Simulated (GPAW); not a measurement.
Computed results, one entry a study.

```cif
data_ag14p
_symmetry_space_group_name_H-M 'P 1'
_symmetry_Int_Tables_number 1
_cell_length_a 9.0000
_cell_length_b 9.0000
_cell_length_c 37.4400
_cell_angle_alpha 90.000
_cell_angle_beta 90.000
_cell_angle_gamma 90.000
_cell_volume 3032.64
loop_
_atom_site_label
_atom_site_type_symbol
_atom_site_fract_x
_atom_site_fract_y
_atom_site_fract_z
_atom_site_occupancy
Ag1 Ag 0.50000 0.50000 0.03552 1
Ag2 Ag 0.50000 0.50000 0.10657 1
Ag3 Ag 0.50000 0.50000 0.17762 1
Ag4 Ag 0.50000 0.50000 0.24866 1
Ag5 Ag 0.50000 0.50000 0.31971 1
Ag6 Ag 0.50000 0.50000 0.39076 1
Ag7 Ag 0.39068 0.50000 0.45875 1
P8 P 0.58492 0.50000 0.50000 1
Ag9 Ag 0.39068 0.50000 0.54125 1
Ag10 Ag 0.50000 0.50000 0.60924 1
Ag11 Ag 0.50000 0.50000 0.68029 1
Ag12 Ag 0.50000 0.50000 0.75134 1
Ag13 Ag 0.50000 0.50000 0.82238 1
Ag14 Ag 0.50000 0.50000 0.89343 1
Ag15 Ag 0.50000 0.50000 0.96448 1
_calc_subject 'A Ag chain with a P atom bridging one bond: relaxation, then transmission at several levels'
_calc_method 'GPAW LCAO, PAW setups; Landauer transmission from Green's functions with principal layers (ASE), zero bias (and 2 further levels or steps)'
_calc_program 'GPAW 26.7.0'
_calc_settings_of_one_run 'DZP basis, PBE, grid spacing 0.2 Å, smearing width 0.1 eV, energies (-2, 2, 0.025) eV, broadening 0.0001 eV, 1×1×2 SCF mesh, 11 k-points along the leads, period 10.64 Å, temperature 300 K, bias (0.1, 0.2, 0.5, 1, 1.5, 2) V'
_calc_cost '7 runs, 35 min in all on 1 thread of Arm Neoverse V1, shared host (the runs of this entry)'
_calc_notes 'The leads kept an estimated spacing and the cell its length, so the junction may be under some tension or compression. The geometry comes from the orbital basis, which tends to overbind, and kept the symmetry of the start, so a structure of lower symmetry may lie lower. The run had no spin polarisation, so a magnetic state, which chains and small molecules with open shells often have, wasn’t tested. The currents use the zero-bias T(E) throughout, which holds only while the bias is small against the distance to the nearest feature.'
_calc_conductance '0.700 G₀'
_calc_transmission_at_the_fermi_level_mean_of_the_spins '0.701'
_calc_thermopower 'about 0 (under 1.5 μV/K)'
_calc_open_channels_of_the_lead_there '1'
```

[Logs are printed without paths, hosts, clocks, repeated set-up lines and the standing remarks that a program may print on its own settings, such as how far it seeks lower states.]

[Hosts, paths, dates, database ids (printed as entryN), source tags and the programs' standing remarks are cut or masked in the printed files.]
